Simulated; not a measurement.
# Mg on Re(0001): change of the work function, part 3 of 5

Wanted: Δφ(θ) for Mg/Re(0001), starting from the fcc site.

Plane-wave DFT, PBE, built-in PAW (the session's first sound run).

So far, work function, upper face (eV): step 2 (the clean slab) 4.98; step 3 (37 atoms, coverage 0.111 ML, cell 3x3) 3.56.

### 4. Adsorbate added, k-mesh 6×6×1, coverage 0.25 ML

System of this step: Mg/Re(0001). The cell holds 17 atoms: 16 Re and 1 Mg. Its edges and angles: a = 5.520 Å, b = 5.520 Å, c = 27.286 Å, α = 90.0°, β = 90.0°, γ = 60.0°. Vacuum lies along c.

Another coverage, to see how the dipoles act on each other as their distance changes.

Input file input.yaml:

```yaml
crystal:
  lattice:
    - [5.5199999999, 0.0, 0.0]
    - [2.76, 4.7804602288, 0.0]
    - [0.0, 0.0, 27.2864324394]
  atoms:
    - { symbol: Re, position: [0.3333333333, 0.3333333333, 0.3298342508] }
    - { symbol: Re, position: [0.0, 0.0, 0.4115122058] }
    - { symbol: Re, position: [0.3333333333, 0.3333333333, 0.4966888383] }
    - { symbol: Re, position: [0.0, 0.0, 0.574170025] }
    - { symbol: Re, position: [0.3333333333, 0.8333333333, 0.3298342508] }
    - { symbol: Re, position: [0.0, 0.5, 0.4115122058] }
    - { symbol: Re, position: [0.3333333333, 0.8333333333, 0.4966888383] }
    - { symbol: Re, position: [0.0, 0.5, 0.574170025] }
    - { symbol: Re, position: [0.8333333333, 0.3333333333, 0.3298342508] }
    - { symbol: Re, position: [0.5, 0.0, 0.4115122058] }
    - { symbol: Re, position: [0.8333333333, 0.3333333333, 0.4966888383] }
    - { symbol: Re, position: [0.5, 0.0, 0.574170025] }
    - { symbol: Re, position: [0.8333333333, 0.8333333333, 0.3298342508] }
    - { symbol: Re, position: [0.5, 0.5, 0.4115122058] }
    - { symbol: Re, position: [0.8333333333, 0.8333333333, 0.4966888383] }
    - { symbol: Re, position: [0.5, 0.5, 0.574170025] }
    - { symbol: Mg, position: [0.1666666667, 0.1666666667, 0.6701657492] }
kpoints:
  mp_grid: { grid: [6, 6, 1] }
hamiltonian:
  xc: pbe
scf:
  occupations: { method: fermi_dirac, width: 0.1 }
  convergence: { dr2_threshold: 1.0e-08 }
efield:
  axis: 3
  dipole_correction: true
  ramp_position: 0.97
  ramp_width: 0.06
relax:
  f_tol: 0.02
  max_steps: 60
  constraints: [{ sites: [0, 1, 4, 5, 8, 9, 12, 13] }]
output:
  bader: true
  dos: { projected: true, e_range: [-8, 4] }
  write_potential: true
  write_density: true
  volumetric_format: npy
  elf: true
```

Run with:

```console
$ dft run input.yaml --threads 4 --pin off --max-ram 12288MiB --backend cpu --events-out ev --progress --plain --runs-dir out
```

Numbers of over 12 decimals in the logs are rounded to 6 here.

What it wrote:

```text
[...]
Crystal: 17 atoms, lattice volume = 720.038 Å³
Basis set: ecut = 420 eV, 14089 PW (Γ), exchange–correlation on 80×80×384 points (8 copies of the dense FFT grid, shifted against one another)
Bands: 150, of which v1, the nominal top of the filled ones, is band 125 counted from 1 (124 counted from 0)
Symmetry: 6 space group operations
[...]
k-points: 7 of 36 (time reversal used)
[...]
SCF iter   1: F=—  HF=-175804.681561 eV  |F-HF|=—  |Δ(HF+E_count)|=         —  Δρ=8.39e-3  dr2=1.02e1  ethr=1.77e-3  p=0.392 e·Å  D=9.86e-2 V/Å  ΔV_dip=-2.69 eV  dr2_dipole=6.31e0  V_vac-E_F(+/−)=2.47/5.16 eV  ⟨swp⟩=9.0  Hψ=4878  notcnv=0
[...]
SCF iter  12: F=-175804.459738 eV  HF=-175804.459738 eV  |F-HF|=1.72e-9  |Δ(HF+E_count)|=   2.16e-8  Δρ=3.59e-7  dr2=2.14e-9  ethr=4.00e-12  p=0.289 e·Å  D=7.27e-2 V/Å  ΔV_dip=-1.98 eV  dr2_dipole=7.62e-11  V_vac-E_F(+/−)=3.12/5.10 eV  ⟨swp⟩=13.7  Hψ=7428  notcnv=0
SCF 1 converged in 12 iterations: F = -175804.459738 eV  dr2 = 2.14e-9
[...]
relax step   1: F+E_penalty+E_count = -175804.45973787 eV  Δ(F+E_penalty+E_count) = +0.000e0 eV  max|allowed force component| = 9.989e-1 eV/Å  Δτ_max = 0.0000 Å  (12 SCF iters, accepted)
[...]
SCF iter   1: F=—  HF=-175804.635153 eV  |F-HF|=—  |Δ(HF+E_count)|=         —  Δρ=2.54e-3  dr2=2.07e-1  ethr=6.12e-5  p=0.289 e·Å  D=7.27e-2 V/Å  ΔV_dip=-1.98 eV  dr2_dipole=1.02e-2  V_vac-E_F(+/−)=3.12/5.10 eV  ⟨swp⟩=2.0  Hψ=3840  notcnv=0  defer=9
[...]
eigensolver tolerance schedule calibrated: the retry pair's looser diagonalisation under-reported the residual by θ = 0.26 (0.15/decade); ethr = c·dr2/N_el runs at the constant in force after the calibration composes with the one it found (an armed cap, an earlier calibration), c = 4.2e-2
[...]
SCF iter   2: F=—  HF=-175804.624346 eV  |F-HF|=—  |Δ(HF+E_count)|=   1.08e-2  Δρ=1.56e-3  dr2=9.33e-2  ethr=3.49e-5  p=0.308 e·Å  D=7.73e-2 V/Å  ΔV_dip=-2.11 eV  dr2_dipole=5.58e-3  V_vac-E_F(+/−)=2.98/5.09 eV  ⟨swp⟩=2.3  Hψ=1535  notcnv=0  defer=9
[...]
SCF iter  10: F=-175804.619554 eV  HF=-175804.619554 eV  |F-HF|=1.14e-9  |Δ(HF+E_count)|=   1.84e-8  Δρ=4.53e-7  dr2=5.72e-9  ethr=1.69e-12  p=0.308 e·Å  D=7.75e-2 V/Å  ΔV_dip=-2.12 eV  dr2_dipole=1.13e-9  V_vac-E_F(+/−)=2.98/5.09 eV  ⟨swp⟩=10.0  Hψ=6703  notcnv=0
SCF 2 converged in 10 iterations: F = -175804.619554 eV  dr2 = 5.72e-9
relax step   2: F+E_penalty+E_count = -175804.61955438 eV  Δ(F+E_penalty+E_count) = -1.598e-1 eV  max|allowed force component| = 6.676e-1 eV/Å  Δτ_max = 0.1840 Å  (10 SCF iters, accepted)
SCF iter   1: F=—  HF=-175804.685607 eV  |F-HF|=—  |Δ(HF+E_count)|=         —  Δρ=2.87e-3  dr2=3.47e-1  ethr=8.74e-4  p=0.308 e·Å  D=7.75e-2 V/Å  ΔV_dip=-2.12 eV  dr2_dipole=5.49e-2  V_vac-E_F(+/−)=2.99/5.11 eV  ⟨swp⟩=6.0  Hψ=2614  notcnv=0  defer=10
[...]
SCF iter  10: F=-175804.661397 eV  HF=-175804.661397 eV  |F-HF|=1.89e-9  |Δ(HF+E_count)|=   1.33e-8  Δρ=3.51e-7  dr2=2.35e-9  ethr=4.00e-12  p=0.318 e·Å  D=7.98e-2 V/Å  ΔV_dip=-2.18 eV  dr2_dipole=7.15e-11  V_vac-E_F(+/−)=2.91/5.09 eV  ⟨swp⟩=12.3  Hψ=7157  notcnv=0
SCF 3 converged in 10 iterations: F = -175804.661397 eV  dr2 = 2.35e-9
relax step   3: F+E_penalty+E_count = -175804.66139716 eV  Δ(F+E_penalty+E_count) = -4.184e-2 eV  max|allowed force component| = 3.979e-1 eV/Å  Δτ_max = 0.1975 Å  (10 SCF iters, accepted)
[...]
relax step   4: F+E_penalty+E_count = -175804.65845463 eV  Δ(F+E_penalty+E_count) = +2.943e-3 eV  max|allowed force component| = 3.299e-1 eV/Å  Δτ_max = 0.0609 Å  (10 SCF iters, rejected (line search))
[...]
relax step   5: F+E_penalty+E_count = -175804.67849139 eV  Δ(F+E_penalty+E_count) = -1.709e-2 eV  max|allowed force component| = 1.042e-1 eV/Å  Δτ_max = 0.0296 Å  (10 SCF iters, accepted)
SCF iter   1: F=—  HF=-175804.679214 eV  |F-HF|=—  |Δ(HF+E_count)|=         —  Δρ=6.07e-4  dr2=2.41e-2  ethr=6.56e-5  p=0.317 e·Å  D=7.96e-2 V/Å  ΔV_dip=-2.17 eV  dr2_dipole=4.20e-3  V_vac-E_F(+/−)=2.91/5.08 eV  ⟨swp⟩=2.1  Hψ=1733  notcnv=0  defer=8
[...]
SCF iter   8: F=-175804.679727 eV  HF=-175804.679727 eV  |F-HF|=2.01e-9  |Δ(HF+E_count)|=   1.34e-8  Δρ=2.71e-7  dr2=1.43e-9  ethr=4.00e-12  p=0.316 e·Å  D=7.94e-2 V/Å  ΔV_dip=-2.17 eV  dr2_dipole=9.57e-11  V_vac-E_F(+/−)=2.92/5.08 eV  ⟨swp⟩=12.3  Hψ=7264  notcnv=0
SCF 6 converged in 8 iterations: F = -175804.679727 eV  dr2 = 1.43e-9
relax step   6: F+E_penalty+E_count = -175804.67972678 eV  Δ(F+E_penalty+E_count) = -1.235e-3 eV  max|allowed force component| = 1.083e-2 eV/Å  Δτ_max = 0.0136 Å  (8 SCF iters, accepted)
[...]
SCF converged after 8 iterations
Free energy (F): -175804.679727 eV
[...]
Internal energy: -175804.264545 eV  (E = F + TS)
E sigma→0 (E₀):  -175804.472136 eV
Entropy (-TS):   -0.415182 eV (-24.422 meV/atom)
Fermi energy:    5.540661 eV
Dipole field:    D = 0.079359 V/Å  (p = 0.315783 e·Å, saw-weighted, corrected)
Work function:   Φ+ = 2.9186 eV   Φ− = 5.0840 eV
[...]
--- Forces (eV/Å), atoms counted from 1 ---
  atom   1  Re    -0.00277524    -0.00160229     1.28000340
  atom   2  Re     0.01163172     0.00671558    -1.30311369
  atom   3  Re    -0.00417931    -0.00241293     0.01083295
  atom   4  Re    -0.00726184    -0.00419263    -0.00147607
  atom   5  Re     0.00000000     0.00320457     1.28000340
  atom   6  Re    -0.00000000    -0.01343116    -1.30311369
  atom   7  Re     0.00000000     0.00482586     0.01083295
  atom   8  Re     0.00000000     0.00838525    -0.00147607
  atom   9  Re     0.00277524    -0.00160229     1.28000340
  atom  10  Re    -0.01163172     0.00671558    -1.30311369
  atom  11  Re     0.00417931    -0.00241293     0.01083295
  atom  12  Re     0.00726184    -0.00419263    -0.00147607
  atom  13  Re     0.00000000    -0.00000000     1.33733126
  atom  14  Re    -0.00000000     0.00000000    -1.30276939
  atom  15  Re    -0.00000000    -0.00000000     0.00799020
  atom  16  Re     0.00000000    -0.00000000     0.00147293
  atom  17  Mg    -0.00000000    -0.00000000    -0.00275210
  max |Σ_I F_I| component: 1.27e-5 eV/Å
--- Band table (eV; the first three rows and the last of 7) ---
  k-point 0: bands = [... 121 lower, 6.0424, 6.0424, 6.0503, 6.4089, 6.4089, 6.5702, 7.2329, 7.2329, ... 21 higher]
  k-point 1: bands = [... 121 lower, 5.5581, 5.7022, 5.7070, 6.0986, 6.2799, 6.4405, 6.4647, 6.4933, ... 21 higher]
  k-point 2: bands = [... 121 lower, 5.0544, 5.0971, 5.1358, 5.1366, 5.3285, 5.4341, 5.7851, 6.2273, ... 21 higher]
  k-point 6: bands = [... 121 lower, 5.1941, 5.2066, 5.2360, 5.3739, 5.4538, 5.5783, 5.8618, 5.9185, ... 21 higher]
--- Relaxed structure (6 steps of the walk, 5 accepted, 0 SCFs on fresh bases) ---
  F+E_penalty+E_count = -175804.67972678 eV   max|allowed force component| = 1.083e-2 eV/Å
  atoms:
    - { symbol: Re, position: [0.333333, 0.333333, 0.3298342508] }
[...]
- { symbol: Re, position: [0.333458, 0.333458, 0.497037] }
    - { symbol: Re, position: [-0.00248728, -0.00248728, 0.574457] }
    - { symbol: Re, position: [0.333333, 0.833333, 0.3298342508] }
    - { symbol: Re, position: [5.551115123125783e-17, 0.5, 0.4115122058] }
    - { symbol: Re, position: [0.333458, 0.833085, 0.497037] }
    - { symbol: Re, position: [-0.00248728, 0.504975, 0.574457] }
    - { symbol: Re, position: [0.833333, 0.333333, 0.3298342508] }
    - { symbol: Re, position: [0.5, 2.66671216701714e-17, 0.4115122058] }
    - { symbol: Re, position: [0.833085, 0.333458, 0.497037] }
    - { symbol: Re, position: [0.504975, -0.00248728, 0.574457] }
    - { symbol: Re, position: [0.833333, 0.833333, 0.3298342508] }
    - { symbol: Re, position: [0.500000, 0.5, 0.4115122058] }
    - { symbol: Re, position: [0.833333, 0.833333, 0.496013] }
    - { symbol: Re, position: [0.500000, 0.5, 0.574108] }
    - { symbol: Mg, position: [0.166667, 0.166667, 0.657770] }
--- Bader charges: 17 sites ---
  site symbol  charge [e]  shift [e]
     0     Re     -0.0689     0.0001
     1     Re      0.0574     0.0001
     2     Re      0.0761     0.0002
     3     Re     -0.3707     0.0003
     4     Re     -0.0689     0.0001
     5     Re      0.0574     0.0001
     6     Re      0.0762     0.0002
     7     Re     -0.3708     0.0003
     8     Re     -0.0689     0.0001
     9     Re      0.0575     0.0001
    10     Re      0.0761     0.0002
    11     Re     -0.3707     0.0003
    12     Re     -0.0668     0.0001
    13     Re      0.0595     0.0001
    14     Re      0.0687     0.0002
    15     Re     -0.0784     0.0002
    16     Mg      0.9350     0.0004
  estimated error of the sums over rays = 7.5e-4 e
```

Elapsed: 2.9 min, on 4 threads of Arm Neoverse V2, shared host; peak memory 2.6 GiB.

Relaxation path:

| step | energy less that of the first step (eV) | largest force component (eV/Å) |
| --- | --- | --- |
| 1 | 0.0000 | 0.9989 |
| 2 | -0.1598 | 0.6676 |
| 3 | -0.2017 | 0.3979 |
| 4 | -0.1987 | 0.3299 |
| 5 | -0.2188 | 0.1042 |
| 6 | -0.2200 | 0.0108 |

Relaxation step 4 was tried and not accepted.

Forces are held to the 6 operations that the run works with; a distortion that breaks them can't arise in this run.

The atoms that moved most (Å):

| atom | dx | dy | dz | length |
| --- | --- | --- | --- | --- |
| Mg17 | 0.000 | 0.000 | -0.338 | 0.338 |
| Re8 | 0.000 | 0.024 | 0.008 | 0.025 |
| Re4 | -0.021 | -0.012 | 0.008 | 0.025 |
| Re12 | 0.021 | -0.012 | 0.008 | 0.025 |
| Re15 | 0.000 | 0.000 | -0.018 | 0.018 |
| Re11 | -0.001 | 0.001 | 0.009 | 0.010 |
| Re3 | 0.001 | 0.001 | 0.009 | 0.010 |
| Re7 | 0.000 | -0.001 | 0.009 | 0.010 |

The relaxed structure:

```
Re Mg
1.0
     5.52000    0.00000    0.00000
     2.76000    4.78046    0.00000
     0.00000    0.00000   27.28643
Re Mg
16 1
Direct
  0.33333 0.33333 0.32983
  0.00000 0.00000 0.41151
  0.33346 0.33346 0.49704
  0.99751 0.99751 0.57446
  0.33333 0.83333 0.32983
  0.00000 0.50000 0.41151
  0.33346 0.83308 0.49704
  0.99751 0.50497 0.57446
  0.83333 0.33333 0.32983
  0.50000 0.00000 0.41151
  0.83308 0.33346 0.49704
  0.50497 0.99751 0.57446
  0.83333 0.83333 0.32983
  0.50000 0.50000 0.41151
  0.83333 0.83333 0.49601
  0.50000 0.50000 0.57411
  0.16667 0.16667 0.65777
```

Numbers from this step:

```yaml
energy_at_zero_smearing: -175804.4721 eV
work_function_upper_face: 2.919 eV
work_function_lower_face: 5.084 eV
dipole_along_the_normal: 0.3158 e·Å
step_between_the_vacuum_levels: -2.165 eV
```

The density of states has structure finer than the step of the table below, so its rows give means over 0.25 eV, whole bins alone (the curve runs from -8 to 1.98 eV). Peaks (eV: height): -3.310: 38.3, -2.440: 38.2, -1.380: 39.9, -1.230: 32.9, -0.300: 40.8, 0.810: 35.2, 1.800: 34.0.

Table of density of states by energy, zero at the Fermi level; means over each step:

| energy (eV) | density of states (states/eV a cell) |
| --- | --- |
| -7.75 | 1.80 |
| -7.50 | 2.45 |
| -7.25 | 1.72 |
| -7.00 | 2.31 |
| -6.75 | 1.85 |
| -6.50 | 7.27 |
| -6.25 | 5.61 |
| -6.00 | 9.88 |
| -5.75 | 13.9 |
| -5.50 | 12.2 |
| -5.25 | 15.3 |
| -5.00 | 19.2 |
| -4.75 | 14.8 |
| -4.50 | 10.6 |
| -4.25 | 15.2 |
| -4.00 | 15.1 |
| -3.75 | 16.7 |
| -3.50 | 12.1 |
| -3.25 | 19.4 |
| -3.00 | 11.8 |
| -2.75 | 8.88 |
| -2.50 | 21.7 |
| -2.25 | 19.6 |
| -2.00 | 18.5 |
| -1.75 | 20.4 |
| -1.50 | 26.9 |
| -1.25 | 29.2 |
| -1.00 | 23.3 |
| -0.75 | 20.8 |
| -0.50 | 19.0 |
| -0.25 | 20.9 |
| 0.00 | 11.6 |
| 0.25 | 9.52 |
| 0.50 | 9.71 |
| 0.75 | 19.1 |
| 1.00 | 17.0 |
| 1.25 | 13.7 |
| 1.50 | 13.1 |
| 1.75 | 19.9 |

Projected DOS per atom over height of the atomic layer and energy from the Fermi level. Layers: Re4 Re4 Re4 Re4 Mg from below.

Ten even steps from '0' (0.01 states/eV) to '9' (2.12 states/eV), each cell a mean:
```
54340
42241
53341
22121
43231
76561
75571
95791
54461
76560
22231
44442
45441
44440
34330
45540
24530
13420
11110
00000
00000
00000
```
Columns: height of the atomic layer (Å) from 9 to 17.9; rows upwards: energy from the Fermi level (eV) from -7.96 to 1.95.

Electrostatic potential energy in the ca plane at fractional y = 0.000, with atoms of Re within 0.2 Å of it. With pseudopotentials it is smooth inside the atoms' cores, unlike the true potential.

Ten even steps from '0' (-60 eV) to '9' (9 eV), each cell a mean:
```
99997200168999998300048999999999999999999999
88898522589988898632379999999999999999999999
66789877899865689877799999999999999999999999
45789988999854689988999999999999999999999999
66789877899866789877799999999999999999999999
88898522479988898632379999999999999999999999
99997200168999997300048999999999999999999999
99996100058999997200048999999999999999999999
88997300279988898510268999999999999999999999
77898755789877789865689988889999999999999999
55789988999865689988999987889999999999999999
55789988899865689988899987889999999999999999
77898755689877789765689988889999999999999999
88997300279998898410268999999999999999999999
99996100058999997200048999999999999999999999
```
Columns run along c (16.0 Å, from fractional 0.32 to 0.91 of the cell; values clipped at the 3rd and 97th percentile), rows up along a (5.5 Å). Atoms in or near the plane, at fractional coordinates: Re at (0.41, 0.00), Re at (0.57, 0.00), Re at (0.41, 0.50), Re at (0.57, 0.50).

Valence density in the ca plane at fractional y = 0.000, with atoms of Re within 0.2 Å of it. It is the smooth field of the valence electrons, not physical close to the nuclei.

Ten steps, logarithmic in the rise over the least value, from '0' (0.0 e/Å³) to '9' (6.7 e/Å³), each cell a mean:
```
44345899864334445799973210000000000000000000
44444688743444444688753110000000000000000000
66544455433456544455532100000000000000000000
66543344433466644444432100000000000000000000
66544455433456544455532100000000000000000000
44444688754444444688753110000000000000000000
44345899864334445899973210000000000000000000
33346899964333345899974211100000000000000000
44445799854344444789863221110000000000000000
55444566543455544566643222110000000000000000
66543444433466644444433222211000000000000000
66543444433466644444433222211000000000000000
55444567543455544566643222110000000000000000
44445799854344444789863221110000000000000000
33346899964333345899974211100000000000000000
```
Columns run along c (16.0 Å, from fractional 0.32 to 0.91 of the cell), rows up along a (5.5 Å). Atoms in or near the plane, at fractional coordinates: Re at (0.41, 0.00), Re at (0.57, 0.00), Re at (0.41, 0.50), Re at (0.57, 0.50).

ELF in the ca plane at fractional y = 0.000, with atoms of Re within 0.2 Å of it. It is the smooth field of the valence electrons, not physical close to the nuclei.

Ten even steps from '0' (0.00) to '9' (0.88), each cell a mean:
```
43433777743543343676752233444321000000000000
32343466434332344467632222221100000000000000
43234333333234334333333221100000000000000000
54234334443245323434444321100000000000000000
43234333333234334333333221100000000000000000
33343466534332344467632222221100000000000000
43433776743543343676752233444321000000000000
54433755743543443664762245667764310000000000
33343677633433344577742332358987531000000000
33343344333333334344333310026998742100000000
54234333343235323333445300004999853100000000
44234333343234323333445300005999853100000000
33343344333333334344433310026998742100000000
33343677633433343577742333358987531000000000
54433755743543443664762245667764210000000000
```
Columns run along c (16.0 Å, from fractional 0.32 to 0.91 of the cell), rows up along a (5.5 Å). Atoms in or near the plane, at fractional coordinates: Re at (0.41, 0.00), Re at (0.57, 0.00), Re at (0.41, 0.50), Re at (0.57, 0.50).

The relaxation took 6 steps and lowered the energy by 0.22 eV; the largest force on the free atoms ends at 0.011 eV/Å.

By hand: a sheet of dipoles makes a step −p/(ε₀A) in the electron's potential. With e/ε₀ = 180.95 V·Å, p = 0.3158 e·Å and A = 26.39 Å², that is −180.95 × (0.3158) / 26.39 = -2.165 eV, and the two vacuum levels of the run differ by -2.165 eV.

The covered face has 2.92 eV, -2.06 eV against the clean one; the bare back face has moved by -0.04 eV, a measure of how thin the slab is.

### 5. Adsorbate added, k-mesh 6×6×1, coverage 0.5 ML

System of this step: Mg/Re(0001). The cell holds 18 atoms: 16 Re and 2 Mg. Cell: a = 5.520 Å, b = 5.520 Å, c = 27.286 Å, α = 90.0°, β = 90.0°, γ = 60.0°. Vacuum lies along c.

Another coverage, to see how the dipoles act on each other as their distance changes.

input.yaml, as its differences from that of step 4:

```diff
@@ -23,2 +23,3 @@
     - { symbol: Mg, position: [0.1666666667, 0.1666666667, 0.6701657492] }
+    - { symbol: Mg, position: [0.6666666667, 0.1666666667, 0.6701657492] }
 kpoints:
@@ -45,2 +46 @@
   volumetric_format: npy
-  elf: true
```

What it wrote:

```text
[...]
Crystal: 18 atoms, lattice volume = 720.038 Å³
Basis set: ecut = 420 eV, 14089 PW (Γ), exchange–correlation on 80×80×384 points (8 copies of the dense FFT grid, shifted against one another)
Bands: 156, of which v1, the nominal top of the filled ones, is band 130 counted from 1 (129 counted from 0)
Symmetry: 4 space group operations
[...]
2     Re      0.0722     0.0002
     3     Re     -0.8721     0.0003
     4     Re     -0.0659     0.0001
     5     Re      0.0545     0.0001
     6     Re      0.0592     0.0002
     7     Re     -0.1633     0.0002
[...]
14     Re      0.0592     0.0002
    15     Re     -0.1633     0.0002
    16     Mg      0.9264     0.0012
    17     Mg      0.9264     0.0012
  estimated error of the sums over rays = 7.4e-4 e
[key lines of the parts left out:]
SCF converged after 7 iterations
Free energy (F): -177728.799614 eV
Fermi energy:    5.590543 eV
Dipole field:    D = 0.051939 V/Å  (p = 0.206675 e·Å, saw-weighted, corrected)
Work function:   Φ+ = 3.6924 eV   Φ− = 5.1097 eV
```

Elapsed: 5.3 min, on 4 threads; peak memory 3.1 GiB.

Relaxation path:

| step | energy less that of the first step (eV) | largest force component (eV/Å) |
| --- | --- | --- |
| 1 | 0.0000 | 0.7871 |
| 2 | -0.1936 | 0.1949 |
| 3 | -0.2148 | 0.1803 |
| 4 | -0.2175 | 0.1812 |
| 5 | -0.2319 | 0.0384 |
| 6 | -0.2321 | 0.0085 |

Forces are held to the 4 operations that the run works with; a distortion that breaks them can't arise in this run.

The atoms that moved most (Å):

| atom | dx | dy | dz | length |
| --- | --- | --- | --- | --- |
| Mg17 | 0.000 | -0.385 | -0.209 | 0.438 |
| Mg18 | 0.000 | -0.385 | -0.209 | 0.438 |
| Re4 | 0.000 | -0.009 | 0.025 | 0.026 |
| Re12 | 0.000 | -0.009 | 0.025 | 0.026 |
| Re8 | 0.000 | 0.011 | -0.011 | 0.016 |
| Re16 | 0.000 | 0.011 | -0.011 | 0.016 |
| Re7 | 0.000 | 0.006 | -0.003 | 0.006 |
| Re15 | 0.000 | 0.006 | -0.003 | 0.006 |

Final coordinates:

```xyz
18
Lattice="5.5200 0.0000 0.0000 2.7600 4.7805 0.0000 0.0000 0.0000 27.2864" Properties=species:S:1:pos:R:3
Re    2.7600    1.5935    9.0000
Re    0.0000    0.0000   11.2287
Re    2.7600    1.5946   13.5498
Re    0.0000   -0.0091   15.6916
Re    4.1400    3.9837    9.0000
Re    1.3800    2.3902   11.2287
Re    4.1400    3.9893   13.5498
Re    1.3800    2.4016   15.6556
Re    5.5200    1.5935    9.0000
Re    2.7600    0.0000   11.2287
Re    5.5200    1.5946   13.5498
Re    2.7600   -0.0091   15.6916
Re    6.9000    3.9837    9.0000
Re    4.1400    2.3902   11.2287
Re    6.9000    3.9893   13.5498
Re    4.1400    2.4016   15.6556
Mg    1.3800    0.4120   18.0774
Mg    4.1400    0.4120   18.0774
```

The relaxation took 6 steps and lowered the energy by 0.23 eV; the largest force on the free atoms ends at 0.0085 eV/Å.

The covered face has 3.69 eV, -1.28 eV against the clean one; the bare back face has moved by -0.02 eV, a measure of how thin the slab is.

(Part 3 of 5 ends here.)

[Logs are printed without paths, hosts, clocks, repeated set-up lines and the standing remarks that a program may print on its own settings, such as how far it seeks lower states.]

[Hosts, paths, dates, database ids (printed as entryN), source tags and the programs' standing remarks are cut or masked in the printed files.]

[Maps of the electrostatic potential energy from the program leave out the sawtooth potential of an applied field or a dipole correction, so their vacuum need not be flat; planar profiles and work functions include it.]

[The density of states shown here was stored with 400 of the rows of the run's finer table, so its peaks can read low, often by over a quarter, or be missed, and its means over a window can be off by a tenth or more.]
